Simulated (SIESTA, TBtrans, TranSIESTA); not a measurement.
# 5 layers of CaO(001) between Li(100) leads: electron transport, part 6 of 6

Wanted: T(E) and the current-voltage curve of 5 layers of CaO(001) between Li(100) leads. The current runs along the third cell vector; the first and last atoms are layers of the leads.

SIESTA 5.4.2, TranSIESTA 5.4.2 and TBtrans 5.4.2; LDA, numerical atomic orbitals (SZP), PseudoDojo norm-conserving files converted to PSML; Green functions with half-infinite leads (the session's first sound run).

So far, transmission at the Fermi level: step 4 (transmission at zero bias) 0.00118; step 8 (bias 0.2 V) 0.00118; step 10 (bias 0.4 V) 0.00119; step 11 (bias 0.7 V) 0.00121; step 14 (case bias reversed, bias -0.1 V) 0.00117.

## Step 15: Transmission and current under bias, case bias reversed, bias -0.2 V

Level of this step: LDA, numerical atomic orbitals (SZP), PseudoDojo norm-conserving files converted to PSML; open system by non-equilibrium Green functions (TBtrans).

The self-consistent run for this step, of the same form as before, is left out; it ended after 18 cycles with 0.0019 electron out of balance.

File TBT.fdf:

```
TS.Voltage -0.2 eV
%block TBT.k
  14 0 0 0.0
  0 14 0 0.0
  0 0 1 0.0
%endblock TBT.k
%block TBT.Contour.line
  from -1.02 eV to 1.02 eV
  delta 0.04 eV
  method mid-rule
%endblock TBT.Contour.line
TBT.T.Bulk true
TBT.DOS.Gf true
TBT.T.Eig 0
TBT.Elecs.Eta 0.0001 eV
%include DEV.fdf
```

Launch:

```console
$ OMP_NUM_THREADS=1 mpirun -n 4 tbtrans TBT.fdf > reverse.tbt-0.2.out
```

Output:

```text
[set-up: chosen lines alone; mixer, timer, moment and ruler lines and repeats of a warning are left out throughout]
                           *  WELCOME TO TBtrans  *
reinit: Reading from file TBT.fdf
reinit: System Label: DEV
tbt: Number of transport k-points = 100
tbt: Electronic temperature (reference)             =  300.0000 K
tbt: Voltage                                        =   -0.2000 Volts
tbt:           >> Electrodes <<
tbt: >> Left
tbt:   Chemical shift                               =   -0.100000 eV
[...]
Overlap          :  S(19,1964)|@R=2 = -0.951E-05
 Right principal cell is extending out with 64 elements:
    Atom 1 connects with atom 4
    Orbital 4 connects with orbital 19
    Hamiltonian value: |H(4,2959)|@R=-2 =  0.282E-02 eV
    Overlap          :  S(4,2959)|@R=-2 = -0.951E-05
Region (15): [A]-device
  [ 5 -- 19 ]
  [ 1 -- 4 ]
  [ 20 -- 23 ]
  [ 16 -- 19 ]
Region (3): [TRI] device region
tbt: [memory] sum of electrode and sparse: 2.169 MB
tbt: Estimated file size of DEV.TBT.nc: 2.984 MB
[...]
Currents (ensure entire Fermi function window):
Left -> Right, V [V] / I [A]: -.200000     V / -.932081E-08 A
Left -> Right, V [V] / P [W]: -.200000     V / -.106318E-08 W
```

Wall time 5.8 s (4 MPI ranks of Arm Neoverse V1, shared host); peak memory 0.21 GiB.

One spin; bias -0.2 V. Table of transmission by energy, zero at the mean Fermi level:

energy (eV), transmission and a bar:
```
   -1.000     0.0003 
   -0.920     0.0003 
   -0.800     0.0004 
   -0.720     0.0004 
   -0.600     0.0004 
   -0.520     0.0005 
   -0.440     0.0005 
   -0.320     0.0006 
   -0.240     0.0007 
   -0.160     0.0008 
   -0.040     0.0011 #
    0.000     0.0012 #
    0.040     0.0013 #
    0.160     0.0018 #
    0.240     0.0024 #
    0.320     0.0032 ##
    0.440     0.0051 ###
    0.520     0.0074 #####
    0.600     0.0108 #######
    0.720     0.0187 #############
    0.800     0.0260 ##################
    0.920     0.0379 ##########################
    1.000     0.0443 ##############################
```

The current is -18.6 nA for both spins, so I/V is 0.00120 G0. TBtrans prints one spin, half of that.

## Step 16: Self-consistent junction under bias, case bias reversed, bias -0.4 V

This step: LDA, numerical atomic orbitals (SZP), PseudoDojo norm-conserving files converted to PSML; open system by non-equilibrium Green functions (TranSIESTA 5.4.2).

The bias moves on to -0.4 V from the last converged density.

File DEV.fdf:

```
SystemLabel DEV
NumberOfAtoms 23
NumberOfSpecies 3
%block ChemicalSpeciesLabel
  1 3 Li
  2 8 O
  3 20 Ca
%endblock ChemicalSpeciesLabel
LatticeConstant 1.0 Ang
%block LatticeVectors
  3.440000 0.000000 0.000000
  0.000000 3.440000 0.000000
  0.000000 0.000000 34.320000
%endblock LatticeVectors
AtomicCoordinatesFormat Ang
%block AtomicCoordinatesAndAtomicSpecies
  0.000000 0.000000 0.860000 1
  1.720000 1.720000 2.580000 1
  0.000000 0.000000 4.300000 1
  1.720000 1.720000 6.020000 1
  0.000000 0.000000 7.740000 1
  1.720000 1.720000 9.460000 1
  1.720000 1.720000 11.460000 2
  0.000000 0.000000 11.460000 3
  0.000000 0.000000 13.880000 2
  1.720000 1.720000 13.880000 3
  1.720000 1.720000 16.300000 2
  0.000000 0.000000 16.300000 3
  0.000000 0.000000 18.720000 2
  1.720000 1.720000 18.720000 3
  1.720000 1.720000 21.140000 2
  0.000000 0.000000 21.140000 3
  1.720000 1.720000 23.140000 1
  0.000000 0.000000 24.860000 1
  1.720000 1.720000 26.580000 1
  0.000000 0.000000 28.300000 1
  1.720000 1.720000 30.020000 1
  0.000000 0.000000 31.740000 1
  1.720000 1.720000 33.460000 1
%endblock AtomicCoordinatesAndAtomicSpecies
XC.Functional LDA
XC.Authors PW92
PAO.BasisSize SZP
PAO.EnergyShift 0.01 Ry
PAO.SplitNorm 0.15
Mesh.Cutoff 300 Ry
ElectronicTemperature 300 K
Spin non-polarized
MaxSCFIterations 120
SCF.MustConverge true
SCF.DM.Tolerance 0.002
SCF.H.Tolerance 0.03 eV
TS.SCF.DM.Tolerance 0.0001
TS.SCF.H.Tolerance 3.675e-04 Ry
SCF.Mixer.Method Pulay
SCF.Mixer.Weight 0.05
SCF.Mixer.History 4
WriteMullikenPop 1
PAO.Polarization.NonPerturbative true
%block kgrid.MonkhorstPack
  8 0 0 0.0
  0 8 0 0.0
  0 0 2 0.0
%endblock kgrid.MonkhorstPack
%block TS.Elecs
  Left
  Right
%endblock TS.Elecs
%block TS.Elec.Left
  HS ELEC.TSHS
  DM-init bulk
  chemical-potential Left
  semi-inf-direction -A3
  electrode-position 1
  bulk true
  Eta 0.0001 eV
  Out-of-core true
  tbt.Out-of-core false
%endblock TS.Elec.Left
%block TS.Elec.Right
  HS ELEC.TSHS
  DM-init bulk
  chemical-potential Right
  semi-inf-direction +A3
  electrode-position end -1
  bulk true
  Eta 0.0001 eV
  Out-of-core true
  tbt.Out-of-core false
%endblock TS.Elec.Right
%block TS.ChemPots
  Left
  Right
%endblock TS.ChemPots
%block TS.ChemPot.Left
  mu V/2
  contour.eq
    begin
      C-Left
      T-Left
    end
%endblock TS.ChemPot.Left
%block TS.Contour.C-Left
  part circle
  from -70.0 eV + V/2 to -10 kT + V/2
  points 40
  method g-legendre
%endblock TS.Contour.C-Left
%block TS.Contour.T-Left
  part tail
  from prev to inf
  points 10
  method g-fermi
%endblock TS.Contour.T-Left
%block TS.ChemPot.Right
  mu -V/2
  contour.eq
    begin
      C-Right
      T-Right
    end
%endblock TS.ChemPot.Right
%block TS.Contour.C-Right
  part circle
  from -70.0 eV - V/2 to -10 kT - V/2
  points 40
  method g-legendre
%endblock TS.Contour.C-Right
%block TS.Contour.T-Right
  part tail
  from prev to inf
  points 10
  method g-fermi
%endblock TS.Contour.T-Right
TS.Elecs.Neglect.Principal true
TS.Contours.Eq.Pole 2.5 eV
%block TS.Contours.nEq
  neq
%endblock TS.Contours.nEq
%block TS.Contour.nEq.neq
  part line
  from -|V|/2 - 5 kT to |V|/2 + 5 kT
  delta 0.02 eV
  method mid-rule
%endblock TS.Contour.nEq.neq
Diag.ParallelOverK true
SaveElectrostaticPotential true
DM.UseSaveDM true
SolutionMethod transiesta
TS.Voltage -0.4 eV
TS.SCF.dQ.Converge false
TS.Contours.nEq.Eta 0.005 eV
```

Launch:

```console
$ OMP_NUM_THREADS=1 mpirun -n 4 siesta DEV.fdf > reverse.scf-0.4.out
```

Output:

```text
[...]
initatomlists: Number of atoms, orbitals, and projectors:     23   150   259
siesta: k-grid: Number of k-points = 77
ts: Voltage                                         =   -0.4000 Volts
Attempting to read DM, EDM from TSDE file... Succeeded...
InitMesh: MESH = 36 x 36 x 360 = 466560
[...]
iscf     Eharris(eV)        E_KS(eV)     FreeEng(eV)     dDmax    Ef(eV) dHmax(eV)
[...]
ts-scf:   39   -10158.258701   -10158.258464   -10158.258464  0.000016 -6.253730  0.010599
ts-q:    94.472    11.410     0.521    11.410     0.598  0.183E-02
[...]
ts-scf:   41   -10158.258148   -10158.258939   -10158.258939  0.000016 -6.253730  0.011767
ts-q:    94.472    11.410     0.521    11.410     0.599  0.189E-02
ts-scf:   42   -10158.265280   -10158.262088   -10158.262088  0.000087 -6.253730  0.003564
[...]
SCF Convergence by DM+H criterion
max |DM_out - DM_in|         :     0.0000867453
max |H_out - H_in|      (eV) :     0.0035638122
     Q(TS) - Q(dev)          :     0.0018911048
SCF cycle converged after 42 iterations
Total charge                  [Q]  :    119.00189
Excess charge                [dQ]  :  1.89110E-03
siesta:         Total =  -10024.406470
siesta:         Fermi =      -6.253730
Job completed
```

Run time: 2.7 min. Hardware: 4 MPI ranks; peak memory 0.91 GiB.

Electrostatic, planar mean. The potential energy less that at 0 V, bias -0.4 V by z:

```csv
z (Å),"potential energy less that at 0 V, bias -0.4 V (eV)"
0,-0.200
2,-0.201
4,-0.202
6,-0.203
8,-0.200
10,-0.196
12,-0.146
14,-0.0767
16,-0.00586
18,0.0644
20,0.127
22,0.179
24,0.205
26,0.204
28,0.202
30,0.203
32,0.202
34,0.201
```

The open region is not held to a fixed charge; it ends 0.0019 electron over neutrality, which is small. Between means over 1.5 Å inside either lead (below z = 9.5 and above 24.9 Å) the potential energy changes by 102 % of the bias.

## Step 17: Transmission and current under bias, case bias reversed, bias -0.4 V

This step: LDA, numerical atomic orbitals (SZP), PseudoDojo norm-conserving files converted to PSML; open system by non-equilibrium Green functions (TBtrans 5.4.2).

TBT.fdf: that of step 15 with these lines changed.

```diff
@@ -1,2 +1,2 @@
-TS.Voltage -0.2 eV
+TS.Voltage -0.4 eV
 %block TBT.k
```

Launch:

```console
$ OMP_NUM_THREADS=1 mpirun -n 4 tbtrans TBT.fdf > reverse.tbt-0.4.out
```

Output:

```text
[set-up: chosen lines alone; mixer, timer, moment and ruler lines and repeats of a warning are left out throughout]
                           *  WELCOME TO TBtrans  *
reinit: Reading from file TBT.fdf
reinit: System Label: DEV
tbt: Number of transport k-points = 100
tbt: Electronic temperature (reference)             =  300.0000 K
tbt: Voltage                                        =   -0.4000 Volts
tbt:           >> Electrodes <<
tbt: >> Left
tbt:   Chemical shift                               =   -0.200000 eV
[...]
Overlap          :  S(19,1964)|@R=2 = -0.951E-05
 Right principal cell is extending out with 64 elements:
    Atom 1 connects with atom 4
    Orbital 4 connects with orbital 19
    Hamiltonian value: |H(4,2959)|@R=-2 =  0.282E-02 eV
    Overlap          :  S(4,2959)|@R=-2 = -0.951E-05
Region (15): [A]-device
  [ 5 -- 19 ]
  [ 1 -- 4 ]
  [ 20 -- 23 ]
  [ 16 -- 19 ]
Region (3): [TRI] device region
tbt: [memory] sum of electrode and sparse: 2.169 MB
tbt: Estimated file size of DEV.TBT.nc: 2.984 MB
[...]
Currents (ensure entire Fermi function window):
Left -> Right, V [V] / I [A]: -.400000     V / -.195581E-07 A
Left -> Right, V [V] / P [W]: -.400000     V / -.468847E-08 W
```

Wall time 5.6 s (4 MPI ranks); peak memory 0.22 GiB.

One spin; bias -0.4 V. Table of transmission by energy, zero at the mean Fermi level:

energy (eV), transmission and a bar:
```
   -1.000     0.0003 
   -0.920     0.0003 
   -0.800     0.0004 
   -0.720     0.0004 
   -0.600     0.0004 
   -0.520     0.0005 
   -0.440     0.0005 
   -0.320     0.0006 
   -0.240     0.0007 
   -0.160     0.0008 
   -0.040     0.0011 #
    0.000     0.0012 #
    0.040     0.0013 #
    0.160     0.0018 #
    0.240     0.0024 #
    0.320     0.0032 ##
    0.440     0.0051 ###
    0.520     0.0074 #####
    0.600     0.0108 #######
    0.720     0.0186 #############
    0.800     0.0259 ##################
    0.920     0.0376 ##########################
    1.000     0.0438 ##############################
```

The current is -39.1 nA for both spins, so I/V is 0.00126 G0. TBtrans prints one spin, half of that.

## Step 18: Comparing the runs

The series side by side:

```csv
bias (V),"current (A, both spins)"
-0.4,-3.91e-8
-0.2,-1.86e-8
-0.1,-9.23e-9
0.1,9.28e-9
0.2,1.88e-8
0.4,3.99e-8
0.7,8.19e-8
```

The runs together. The transmission by energy, zero at the mean Fermi level:

```csv
energy (eV),-0.4,-0.2,-0.1,0.2,0.4,0.7
-1.000,3.1e-4,3.1e-4,3.1e-4,3.1e-4,3.1e-4,3.1e-4
-0.920,3.3e-4,3.2e-4,3.3e-4,3.1e-4,3.2e-4,3.2e-4
-0.800,3.5e-4,3.5e-4,3.5e-4,3.5e-4,3.5e-4,2.4e-4
-0.680,3.9e-4,3.9e-4,3.9e-4,3.9e-4,3.9e-4,3.9e-4
-0.600,4.2e-4,4.2e-4,4.2e-4,4.2e-4,4.2e-4,4.3e-4
-0.520,4.6e-4,4.6e-4,4.6e-4,4.6e-4,4.7e-4,4.7e-4
-0.400,5.4e-4,5.4e-4,5.4e-4,5.4e-4,5.5e-4,5.5e-4
-0.280,6.5e-4,6.5e-4,6.5e-4,6.6e-4,6.6e-4,6.7e-4
-0.200,7.5e-4,7.6e-4,7.6e-4,7.6e-4,7.7e-4,7.8e-4
-0.120,8.9e-4,8.9e-4,8.9e-4,9.0e-4,9.0e-4,9.2e-4
0.000,0.00117,0.00117,0.00117,0.00118,0.00119,0.00121
0.120,0.00162,0.00162,0.00162,0.00164,0.00165,0.00168
0.200,0.00207,0.00207,0.00208,0.00209,0.00211,0.00215
0.280,0.00272,0.00272,0.00273,0.00275,0.00278,0.00282
0.400,0.00434,0.00434,0.00435,0.00438,0.00441,0.00447
0.520,0.00739,0.00739,0.00740,0.00743,0.00746,0.00752
0.600,0.0108,0.0108,0.0108,0.0108,0.0108,0.0108
0.680,0.0156,0.0156,0.0156,0.0156,0.0156,0.0155
0.800,0.0259,0.0260,0.0260,0.0259,0.0256,0.0250
0.920,0.0376,0.0379,0.0380,0.0377,0.0371,0.0358
1.000,0.0438,0.0443,0.0444,0.0440,0.0433,0.0415
```

## Step 19: Current against voltage, case bias reversed

This step: LDA, numerical atomic orbitals (SZP), PseudoDojo norm-conserving files converted to PSML; open system by non-equilibrium Green functions (SIESTA post-processed).

Current through one cell, both spins against bias:

```csv
bias (V),self-consistent (nA),from the zero-bias transmission (nA)
0.000,0,0
-0.100,-9.23,-9.27
-0.200,-18.6,-18.8
-0.400,-39.1,-39.4
```

## Step 20: Summary of results

| Property | Result |
| --- | --- |
| conductance, first run | 0.00119 G₀ |
| current at 0.7 V, first run | 81.9 nA |
| current at -0.4 V, bias reversed | -39.1 nA |

What this shows: The junction conducts 0.00119 G0 at zero bias and carries 81.9 nA at 0.7 V. At ±0.4 V the two polarities differ by a factor of 1.02. The junction passes 0.097 % of what the lead's channels allow, which is tunnelling. At 0.7 V the self-consistent current is 1.0 times what the zero-bias transmission gives. At 0.4 V, 100 % of the bias drops between the leads' faces. The geometry stands as built, unrelaxed; at zero bias the first case bears forces up to 0.65 eV/Å on atoms away from the electrode layers. The transverse mesh and the energy step were not refined, so the conductance is not shown to be converged. TranSIESTA warns that the electrodes have fewer than the 20 k-points along the current that it recommends. The barrier is strained to the lead's lattice, with one termination and registry; semilocal functionals give it too small a gap. Of the session's 22 records, 5 are not shown: repeated electrode runs and relaxations, cycles of the same form as earlier ones, some side tests of settings, or summaries that rest on unsound runs.

[Logs are printed without paths, hosts, clocks, repeated set-up lines and the standing remarks that a program may print on its own settings, such as how far it seeks lower states.]

[Hosts, paths, dates, database ids (printed as entryN), source tags and the programs' standing remarks are cut or masked in the printed files.]

[The hand estimate by Mott's formula is printed only where it lies within 25 % of the full integral.]
